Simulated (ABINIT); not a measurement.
**Beyond one shot: NaMgF3 (Pm-3m)**

Wanted: G0W0 and self-consistent gaps of NaMgF3 (Pm-3m), with the cost of the cycles.

Main program and level: ABINIT 10.8.3; LDA and many-body steps on it, plane waves.

This is a report of a sequence of runs, with most program output left out.

### 1. Set-up

It takes space group Pm-3m (No. 221, cubic). Conventional cell: a = 3.951 Å, b = 3.951 Å, c = 3.951 Å, α = 90.00°, β = 90.00°, γ = 90.00°. Nearest to Na lie 12 F at 2.79 Å. Nearest to Mg lie 6 F at 1.98 Å. F has 2 Mg at 1.98 Å and 4 Na at 2.79 Å nearest. Farther neighbours and most contacts between anions are not listed.

The cell and positions are those that the Materials Project relaxed with its own functionals (PBE, PBE+U or r2SCAN), kept fixed.

### 2. Empty states on the mesh, 2×2×2 mesh, 49 bands

This step: ABINIT 10.8.3; DFT, LDA, plane waves, norm-conserving pseudopotentials.

The sums over transitions need many empty states on a uniform mesh; this step solves for them.

The input, run.abi:

```
acell 3*1.0 Angstrom
rprim 
  3.950839000000 0.000000000000 0.000000000000
  0.000000000000 3.950839000000 0.000000000000
  0.000000000000 0.000000000000 3.950839000000
ntypat 3
znucl 11 12 9
natom 5
typat 1 2 3 3 3
xred 
  0.000000000000 0.000000000000 0.000000000000
  0.500000000000 0.500000000000 0.500000000000
  0.500000000000 0.500000000000 0.000000000000
  0.500000000000 0.000000000000 0.500000000000
  0.000000000000 0.500000000000 0.500000000000
pp_dirpath "pseudos"
pseudos "Na.upf, Mg.upf, F.upf"
ecut 38
ngkpt 2 2 2
nshiftk 1
shiftk 0 0 0
kptopt 1
chksymbreak 0
iscf -2
irdden 1
istwfk *1
nband 49
nbdbuf 4
tolwfr 1e-09
nstep 60
prtvol 0
indata_prefix "in"
outdata_prefix "out"
tmpdata_prefix "tmp"
```

The run is started by

```sh
$ OMP_NUM_THREADS=1 mpirun -n 4 abinit run.abi > log
```

Elapsed: 6.9 s, on 4 MPI ranks of Arm Neoverse V1, shared host; peak memory 0.28 GiB; 27 s of CPU time.

This step gave:

```
gap                                                           : 5.650 eV
k of the valence top                                          : 0.5, 0.5, 0.5
k of the conduction bottom                                    : 0, 0, 0
least direct gap                                              : 6.107 eV
k points computed                                             : 4
lowest point of the top converged band, above the valence top : 30.56 eV
```

On this mesh the gap is 5.650 eV.

The density comes from a self-consistent run that is not shown.

### 3. Screening, 2×2×2 mesh, 45 bands, screening to 87.1 eV

The RPA dielectric matrix is built and inverted for each q.

This step: RPA screening on LDA, plane waves, norm-conserving pseudopotentials.

run.abi, as its differences from that of step 2:

```diff
@@ -23,10 +23,11 @@
 chksymbreak 0
-iscf -2
-irdden 1
 istwfk *1
-nband 49
-nbdbuf 4
-tolwfr 1e-09
-nstep 60
-prtvol 0
+occopt 1
+irdwfk 1
+optdriver 3
+nband 45
+ecuteps 3.2
+inclvkb 2
+awtr 1
+symchi 1
 indata_prefix "in"
```

Elapsed: 5.1 s, on 4 MPI ranks; peak memory 0.51 GiB.

Numbers from this step:

| Item | Value |
| --- | --- |
| ε∞ with local fields, on this mesh, along the program's q direction | 1.897 |
| the same without local fields | 1.955 |
| plasma frequency | 29.91 eV |
| plane waves in the screening matrix | 123 |

Local fields lower ε∞ by 3 %. On a Γ-centred mesh this coarse the value itself is usually too large, while a short band sum pulls it down.

### 4. G0W0

The self-energy is evaluated for the states that the input lists, and the levels follow from it, in one-shot runs by the linearised quasiparticle equation.

This step: G0W0 on LDA, plane waves, norm-conserving pseudopotentials.

run.abi, as its differences from that of step 3:

```diff
@@ -26,8 +26,17 @@
 irdwfk 1
-optdriver 3
+optdriver 4
 nband 45
+gwcalctyp 0
+ecutsigx 38
+symsigma 1
+nkptgw 2
+kptgw 
+  0.5000000000 0.5000000000 0.5000000000
+  0.0000000000 0.0000000000 0.0000000000
+bdgw 
+  18 24
+  18 22
 ecuteps 3.2
-inclvkb 2
-awtr 1
-symchi 1
+irdscr 1
+ppmodel 1
 indata_prefix "in"
```

It took 3.9 s on 4 MPI ranks; peak memory 0.69 GiB; 15 s of CPU time.

Numbers from this step:

```yaml
g0w0_gap_on_the_points_computed: 10.37 eV
starting_gap_on_the_mesh: 5.650 eV
k_of_the_valence_top: 0.5, 0.5, 0.5
k_of_the_conduction_bottom: 0, 0, 0
z_at_the_valence_top: 0.82
z_at_the_conduction_bottom: 0.902
least_direct_g0w0_gap_on_the_computed_points: 10.87 eV
```

The gap on the mesh goes from 5.65 eV to 10.37 eV, a correction of +4.72 eV.

### 5. QSGW, cycle 1

This step: QSGW on LDA, plane waves, norm-conserving pseudopotentials.

run.abi, as its differences from that of step 4:

```diff
@@ -28,12 +28,16 @@
 nband 45
-gwcalctyp 0
+gwcalctyp 28
 ecutsigx 38
-symsigma 1
-nkptgw 2
+symsigma 0
+nkptgw 4
 kptgw 
+  0.0000000000 0.0000000000 0.0000000000
+  0.5000000000 0.0000000000 0.0000000000
+  0.5000000000 0.5000000000 0.0000000000
   0.5000000000 0.5000000000 0.5000000000
-  0.0000000000 0.0000000000 0.0000000000
 bdgw 
-  18 24
-  18 22
+  12 36
+  12 36
+  12 36
+  12 36
 ecuteps 3.2
@@ -41,2 +45,3 @@
 ppmodel 1
+rhoqpmix 0.3
 indata_prefix "in"
```

It took 15 s on 4 MPI ranks; peak memory 1.3 GiB; 61 s of CPU time.

Numbers from this step:

```yaml
quasiparticle_gap_on_the_mesh: 11.12 eV
gap_of_the_density_functional_on_the_mesh: 5.650 eV
k_of_the_valence_top: 0.5, 0.5, 0.5
k_of_the_conduction_bottom: 0, 0, 0
z_at_the_valence_top: 1
z_at_the_conduction_bottom: 1
least_direct_quasiparticle_gap_on_the_computed_points: 11.62 eV
```

Against G0W0 in ABINIT (2×2×2 mesh, 45 bands, screening to 87.1 eV, Godby-Needs plasmon pole), the gap moves by +0.749 eV.

### 6. Screening, 2×2×2 mesh, 45 bands, screening to 87.1 eV

This step: RPA screening on LDA, plane waves, norm-conserving pseudopotentials.

run.abi, as its differences from that of step 5:

```diff
@@ -26,22 +26,13 @@
 irdwfk 1
-optdriver 4
+optdriver 3
 nband 45
+ecuteps 3.2
+inclvkb 2
+awtr 1
+symchi 1
 gwcalctyp 28
-ecutsigx 38
-symsigma 0
-nkptgw 4
-kptgw 
-  0.0000000000 0.0000000000 0.0000000000
-  0.5000000000 0.0000000000 0.0000000000
-  0.5000000000 0.5000000000 0.0000000000
-  0.5000000000 0.5000000000 0.5000000000
-bdgw 
-  12 36
-  12 36
-  12 36
-  12 36
-ecuteps 3.2
-irdscr 1
-ppmodel 1
-rhoqpmix 0.3
+mbpt_sciss 5.809 eV
+nqptdm 1
+qptdm 
+  0 0 0
 indata_prefix "in"
```

Wall time 4.5 s (4 MPI ranks); peak memory 0.45 GiB; 18 s of CPU time.

Numbers from this step:

```
ε∞ with local fields, on this mesh, along the program's q direction : 1.632
the same without local fields                                       : 1.664
plasma frequency                                                    : 29.91 eV
plane waves in the screening matrix                                 : 123
```

This screening uses the functional's bands under a rigid shift, the mean opening of the cycle before.

### 7. Screening, 2×2×2 mesh, 45 bands, screening to 87.1 eV

This step: RPA screening on LDA from quasiparticle energies and orbitals, plane waves, norm-conserving pseudopotentials.

run.abi, as its differences from that of step 6:

```diff
@@ -32,7 +32,9 @@
 symchi 1
+irdqps 1
 gwcalctyp 28
-mbpt_sciss 5.809 eV
-nqptdm 1
+nqptdm 3
 qptdm 
-  0 0 0
+  0.5000000000 0.0000000000 0.0000000000
+  0.5000000000 0.5000000000 0.0000000000
+  0.5000000000 0.5000000000 0.5000000000
 indata_prefix "in"
```

The input, mrgscr.stdin:

```
2
merged
q0_SCR
out_SCR
1
```

The run is started by

```sh
$ OMP_NUM_THREADS=1 mpirun -n 4 abinit run.abi > log; mrgscr < mrgscr.stdin
```

The job ended after 3.5 s (4 MPI ranks; peak memory 0.45 GiB; 14 s of CPU time).

Numbers from this step:

```
plasma frequency                    : 29.91 eV
plane waves in the screening matrix : 123
```

This screening reads the quasiparticle levels of the cycle before.

### 8. QSGW, cycle 2

The corrected levels of the last cycle go back in.

This step: QSGW on LDA, plane waves, norm-conserving pseudopotentials.

run.abi, as its differences from that of step 7:

```diff
@@ -26,12 +26,10 @@
 irdwfk 1
-optdriver 3
+optdriver 4
 nband 45
-ecuteps 3.2
-inclvkb 2
-awtr 1
-symchi 1
-irdqps 1
 gwcalctyp 28
-nqptdm 3
-qptdm 
+ecutsigx 38
+symsigma 0
+nkptgw 4
+kptgw 
+  0.0000000000 0.0000000000 0.0000000000
   0.5000000000 0.0000000000 0.0000000000
@@ -39,2 +37,12 @@
   0.5000000000 0.5000000000 0.5000000000
+bdgw 
+  12 36
+  12 36
+  12 36
+  12 36
+ecuteps 3.2
+irdscr 1
+ppmodel 1
+irdqps 1
+rhoqpmix 0.3
 indata_prefix "in"
```

The run is started by

```sh
$ OMP_NUM_THREADS=1 mpirun -n 4 abinit run.abi > log
```

Run time: 16 s. Hardware: 4 MPI ranks; peak memory 1.3 GiB.

This step gave:

- quasiparticle gap on the mesh: 12.28 eV
- gap of the density functional on the mesh: 5.650 eV
- k of the valence top: 0.5, 0.5, 0.5
- k of the conduction bottom: 0, 0, 0
- least direct quasiparticle gap on the computed points: 12.78 eV

Against the cycle before, the gap moves by +1.153 eV.

### 9. Screening, 2×2×2 mesh, 45 bands, screening to 87.1 eV

This step: RPA screening on LDA, plane waves, norm-conserving pseudopotentials.

run.abi, as its differences from that of step 8:

```diff
@@ -26,23 +26,13 @@
 irdwfk 1
-optdriver 4
+optdriver 3
 nband 45
+ecuteps 3.2
+inclvkb 2
+awtr 1
+symchi 1
 gwcalctyp 28
-ecutsigx 38
-symsigma 0
-nkptgw 4
-kptgw 
-  0.0000000000 0.0000000000 0.0000000000
-  0.5000000000 0.0000000000 0.0000000000
-  0.5000000000 0.5000000000 0.0000000000
-  0.5000000000 0.5000000000 0.5000000000
-bdgw 
-  12 36
-  12 36
-  12 36
-  12 36
-ecuteps 3.2
-irdscr 1
-ppmodel 1
-irdqps 1
-rhoqpmix 0.3
+mbpt_sciss 6.940 eV
+nqptdm 1
+qptdm 
+  0 0 0
 indata_prefix "in"
```

The job ended after 4.4 s (4 MPI ranks; peak memory 0.51 GiB).

Numbers from this step:

```yaml
eps_infinity_with_local_fields_on_this_mesh_along_the_program_s_q_direction: 1.599
the_same_without_local_fields: 1.628
plasma_frequency: 29.91 eV
plane_waves_in_the_screening_matrix: 123
```

This screening uses the functional's bands under a rigid shift, the mean opening of the cycle before.

### 10. Screening, 2×2×2 mesh, 45 bands, screening to 87.1 eV

This step: RPA screening on LDA from quasiparticle energies and orbitals, plane waves, norm-conserving pseudopotentials.

run.abi, as its differences from that of step 9:

```diff
@@ -32,7 +32,9 @@
 symchi 1
+irdqps 1
 gwcalctyp 28
-mbpt_sciss 6.940 eV
-nqptdm 1
+nqptdm 3
 qptdm 
-  0 0 0
+  0.5000000000 0.0000000000 0.0000000000
+  0.5000000000 0.5000000000 0.0000000000
+  0.5000000000 0.5000000000 0.5000000000
 indata_prefix "in"
```

mrgscr.stdin is that of step 7.

The run is started by

```sh
$ OMP_NUM_THREADS=1 mpirun -n 4 abinit run.abi > log; mrgscr < mrgscr.stdin
```

Elapsed: 3.5 s, on 4 MPI ranks; peak memory 0.45 GiB; 14 s of CPU time.

Numbers from this step:

* plasma frequency: 29.91 eV
* plane waves in the screening matrix: 123

This screening reads the quasiparticle levels of the cycle before.

### 11. QSGW, cycle 3

This step: QSGW on LDA, plane waves, norm-conserving pseudopotentials.

run.abi, as its differences from that of step 10:

```diff
@@ -26,12 +26,10 @@
 irdwfk 1
-optdriver 3
+optdriver 4
 nband 45
-ecuteps 3.2
-inclvkb 2
-awtr 1
-symchi 1
-irdqps 1
 gwcalctyp 28
-nqptdm 3
-qptdm 
+ecutsigx 38
+symsigma 0
+nkptgw 4
+kptgw 
+  0.0000000000 0.0000000000 0.0000000000
   0.5000000000 0.0000000000 0.0000000000
@@ -39,2 +37,12 @@
   0.5000000000 0.5000000000 0.5000000000
+bdgw 
+  12 36
+  12 36
+  12 36
+  12 36
+ecuteps 3.2
+irdscr 1
+ppmodel 1
+irdqps 1
+rhoqpmix 0.3
 indata_prefix "in"
```

The run is started by

```sh
$ OMP_NUM_THREADS=1 mpirun -n 4 abinit run.abi > log
```

The job ended after 15 s (4 MPI ranks; peak memory 1.3 GiB; 61 s of CPU time).

Numbers from this step:

* quasiparticle gap on the mesh: 12.49 eV
* gap of the density functional on the mesh: 5.650 eV
* k of the valence top: 0.5, 0.5, 0.5
* k of the conduction bottom: 0, 0, 0
* least direct quasiparticle gap on the computed points: 12.98 eV

Against the cycle before, the gap moves by +0.212 eV.

### 12. Screening, 2×2×2 mesh, 45 bands, screening to 87.1 eV

This step: RPA screening on LDA, plane waves, norm-conserving pseudopotentials.

run.abi, as its differences from that of step 11:

```diff
@@ -26,23 +26,13 @@
 irdwfk 1
-optdriver 4
+optdriver 3
 nband 45
+ecuteps 3.2
+inclvkb 2
+awtr 1
+symchi 1
 gwcalctyp 28
-ecutsigx 38
-symsigma 0
-nkptgw 4
-kptgw 
-  0.0000000000 0.0000000000 0.0000000000
-  0.5000000000 0.0000000000 0.0000000000
-  0.5000000000 0.5000000000 0.0000000000
-  0.5000000000 0.5000000000 0.5000000000
-bdgw 
-  12 36
-  12 36
-  12 36
-  12 36
-ecuteps 3.2
-irdscr 1
-ppmodel 1
-irdqps 1
-rhoqpmix 0.3
+mbpt_sciss 7.131 eV
+nqptdm 1
+qptdm 
+  0 0 0
 indata_prefix "in"
```

The job ended after 4.5 s (4 MPI ranks; peak memory 0.51 GiB).

Numbers from this step:

```
ε∞ with local fields, on this mesh, along the program's q direction : 1.594
the same without local fields                                       : 1.623
plasma frequency                                                    : 29.91 eV
plane waves in the screening matrix                                 : 123
```

This screening uses the functional's bands under a rigid shift, the mean opening of the cycle before.

### 13. Screening, 2×2×2 mesh, 45 bands, screening to 87.1 eV

This step: RPA screening on LDA from quasiparticle energies and orbitals, plane waves, norm-conserving pseudopotentials.

run.abi, as its differences from that of step 12:

```diff
@@ -32,7 +32,9 @@
 symchi 1
+irdqps 1
 gwcalctyp 28
-mbpt_sciss 7.131 eV
-nqptdm 1
+nqptdm 3
 qptdm 
-  0 0 0
+  0.5000000000 0.0000000000 0.0000000000
+  0.5000000000 0.5000000000 0.0000000000
+  0.5000000000 0.5000000000 0.5000000000
 indata_prefix "in"
```

mrgscr.stdin is that of step 10.

The run is started by

```sh
$ OMP_NUM_THREADS=1 mpirun -n 4 abinit run.abi > log; mrgscr < mrgscr.stdin
```

It took 3.5 s on 4 MPI ranks; peak memory 0.45 GiB; 14 s of CPU time.

Numbers from this step:

| Property | Result |
| --- | --- |
| plasma frequency | 29.91 eV |
| plane waves in the screening matrix | 123 |

This screening reads the quasiparticle levels of the cycle before.

### 14. QSGW, cycle 4

This step: QSGW on LDA, plane waves, norm-conserving pseudopotentials.

run.abi, as its differences from that of step 13:

```diff
@@ -26,12 +26,10 @@
 irdwfk 1
-optdriver 3
+optdriver 4
 nband 45
-ecuteps 3.2
-inclvkb 2
-awtr 1
-symchi 1
-irdqps 1
 gwcalctyp 28
-nqptdm 3
-qptdm 
+ecutsigx 38
+symsigma 0
+nkptgw 4
+kptgw 
+  0.0000000000 0.0000000000 0.0000000000
   0.5000000000 0.0000000000 0.0000000000
@@ -39,2 +37,12 @@
   0.5000000000 0.5000000000 0.5000000000
+bdgw 
+  12 36
+  12 36
+  12 36
+  12 36
+ecuteps 3.2
+irdscr 1
+ppmodel 1
+irdqps 1
+rhoqpmix 0.3
 indata_prefix "in"
```

The run is started by

```sh
$ OMP_NUM_THREADS=1 mpirun -n 4 abinit run.abi > log
```

The job ended after 15 s (4 MPI ranks; peak memory 1.3 GiB; 61 s of CPU time).

This step gave:

| Item | Value |
| --- | --- |
| quasiparticle gap on the mesh | 12.43 eV |
| gap of the density functional on the mesh | 5.650 eV |
| k of the valence top | 0.5, 0.5, 0.5 |
| k of the conduction bottom | 0, 0, 0 |
| least direct quasiparticle gap on the computed points | 12.93 eV |

Against the cycle before, the gap moves by −0.057 eV.

### 15. Screening, 2×2×2 mesh, 45 bands, screening to 87.1 eV

This step: RPA screening on LDA, plane waves, norm-conserving pseudopotentials.

run.abi, as its differences from that of step 14:

```diff
@@ -26,23 +26,13 @@
 irdwfk 1
-optdriver 4
+optdriver 3
 nband 45
+ecuteps 3.2
+inclvkb 2
+awtr 1
+symchi 1
 gwcalctyp 28
-ecutsigx 38
-symsigma 0
-nkptgw 4
-kptgw 
-  0.0000000000 0.0000000000 0.0000000000
-  0.5000000000 0.0000000000 0.0000000000
-  0.5000000000 0.5000000000 0.0000000000
-  0.5000000000 0.5000000000 0.5000000000
-bdgw 
-  12 36
-  12 36
-  12 36
-  12 36
-ecuteps 3.2
-irdscr 1
-ppmodel 1
-irdqps 1
-rhoqpmix 0.3
+mbpt_sciss 7.071 eV
+nqptdm 1
+qptdm 
+  0 0 0
 indata_prefix "in"
```

Elapsed: 4.4 s, on 4 MPI ranks; peak memory 0.51 GiB.

Numbers from this step:

```
ε∞ with local fields, on this mesh, along the program's q direction : 1.596
the same without local fields                                       : 1.625
plasma frequency                                                    : 29.91 eV
plane waves in the screening matrix                                 : 123
```

This screening uses the functional's bands under a rigid shift, the mean opening of the cycle before.

### 16. Screening, 2×2×2 mesh, 45 bands, screening to 87.1 eV

This step: RPA screening on LDA from quasiparticle energies and orbitals, plane waves, norm-conserving pseudopotentials.

run.abi, as its differences from that of step 15:

```diff
@@ -32,7 +32,9 @@
 symchi 1
+irdqps 1
 gwcalctyp 28
-mbpt_sciss 7.071 eV
-nqptdm 1
+nqptdm 3
 qptdm 
-  0 0 0
+  0.5000000000 0.0000000000 0.0000000000
+  0.5000000000 0.5000000000 0.0000000000
+  0.5000000000 0.5000000000 0.5000000000
 indata_prefix "in"
```

mrgscr.stdin is that of step 13.

The run is started by

```sh
$ OMP_NUM_THREADS=1 mpirun -n 4 abinit run.abi > log; mrgscr < mrgscr.stdin
```

Elapsed: 3.5 s, on 4 MPI ranks; peak memory 0.45 GiB; 14 s of CPU time.

Numbers from this step:

```yaml
plasma_frequency: 29.91 eV
plane_waves_in_the_screening_matrix: 123
```

This screening reads the quasiparticle levels of the cycle before.

### 17. QSGW, cycle 5

This step: QSGW on LDA, plane waves, norm-conserving pseudopotentials.

run.abi, as its differences from that of step 16:

```diff
@@ -26,12 +26,10 @@
 irdwfk 1
-optdriver 3
+optdriver 4
 nband 45
-ecuteps 3.2
-inclvkb 2
-awtr 1
-symchi 1
-irdqps 1
 gwcalctyp 28
-nqptdm 3
-qptdm 
+ecutsigx 38
+symsigma 0
+nkptgw 4
+kptgw 
+  0.0000000000 0.0000000000 0.0000000000
   0.5000000000 0.0000000000 0.0000000000
@@ -39,2 +37,12 @@
   0.5000000000 0.5000000000 0.5000000000
+bdgw 
+  12 36
+  12 36
+  12 36
+  12 36
+ecuteps 3.2
+irdscr 1
+ppmodel 1
+irdqps 1
+rhoqpmix 0.3
 indata_prefix "in"
```

The run is started by

```sh
$ OMP_NUM_THREADS=1 mpirun -n 4 abinit run.abi > log
```

Elapsed: 16 s, on 4 MPI ranks; peak memory 1.3 GiB.

This step gave:

- quasiparticle gap on the mesh: 12.32 eV
- gap of the density functional on the mesh: 5.650 eV
- k of the valence top: 0.5, 0.5, 0.5
- k of the conduction bottom: 0, 0, 0
- least direct quasiparticle gap on the computed points: 12.82 eV

Against the cycle before, the gap moves by −0.110 eV.

### 18. Screening, 2×2×2 mesh, 45 bands, screening to 87.1 eV

This step: RPA screening on LDA, plane waves, norm-conserving pseudopotentials.

run.abi, as its differences from that of step 17:

```diff
@@ -26,23 +26,13 @@
 irdwfk 1
-optdriver 4
+optdriver 3
 nband 45
+ecuteps 3.2
+inclvkb 2
+awtr 1
+symchi 1
 gwcalctyp 28
-ecutsigx 38
-symsigma 0
-nkptgw 4
-kptgw 
-  0.0000000000 0.0000000000 0.0000000000
-  0.5000000000 0.0000000000 0.0000000000
-  0.5000000000 0.5000000000 0.0000000000
-  0.5000000000 0.5000000000 0.5000000000
-bdgw 
-  12 36
-  12 36
-  12 36
-  12 36
-ecuteps 3.2
-irdscr 1
-ppmodel 1
-irdqps 1
-rhoqpmix 0.3
+mbpt_sciss 6.964 eV
+nqptdm 1
+qptdm 
+  0 0 0
 indata_prefix "in"
```

Wall time 4.5 s (4 MPI ranks); peak memory 0.51 GiB.

This step gave:

| Property | Result |
| --- | --- |
| ε∞ with local fields, on this mesh, along the program's q direction | 1.599 |
| the same without local fields | 1.628 |
| plasma frequency | 29.91 eV |
| plane waves in the screening matrix | 123 |

This screening uses the functional's bands under a rigid shift, the mean opening of the cycle before.

### 19. Screening, 2×2×2 mesh, 45 bands, screening to 87.1 eV

This step: RPA screening on LDA from quasiparticle energies and orbitals, plane waves, norm-conserving pseudopotentials.

run.abi, as its differences from that of step 18:

```diff
@@ -32,7 +32,9 @@
 symchi 1
+irdqps 1
 gwcalctyp 28
-mbpt_sciss 6.964 eV
-nqptdm 1
+nqptdm 3
 qptdm 
-  0 0 0
+  0.5000000000 0.0000000000 0.0000000000
+  0.5000000000 0.5000000000 0.0000000000
+  0.5000000000 0.5000000000 0.5000000000
 indata_prefix "in"
```

mrgscr.stdin is that of step 16.

The run is started by

```sh
$ OMP_NUM_THREADS=1 mpirun -n 4 abinit run.abi > log; mrgscr < mrgscr.stdin
```

Wall time 3.6 s (4 MPI ranks); peak memory 0.45 GiB.

This step gave:

| Quantity | Value |
| --- | --- |
| plasma frequency | 29.91 eV |
| plane waves in the screening matrix | 123 |

This screening reads the quasiparticle levels of the cycle before.

(Part 1 of 2 ends here.)

[Paths, hosts, dates, memory and timing lines, banners, echoed tables and standing remarks are left out of the program output.]

[Logs are printed without paths, hosts, clocks, repeated set-up lines and the standing remarks that a program may print on its own settings, such as how far it seeks lower states.]

[Runs of the session that timed out or met a known fault of the program may be left out.]

[Hosts, paths, dates, database ids (printed as entryN), source tags and the programs' standing remarks are cut or masked in the printed files.]

[G0W0 gaps are taken among the corrected bands and points alone; a level outside them can change the order at an edge.]

[Where the unnamed code stands beside ABINIT at settings called matched, ABINIT's density can come from a denser mesh and the files from another edition; pairs whose starting gaps differed by over 0.03 eV were left out, so agreement reads better than it is.]
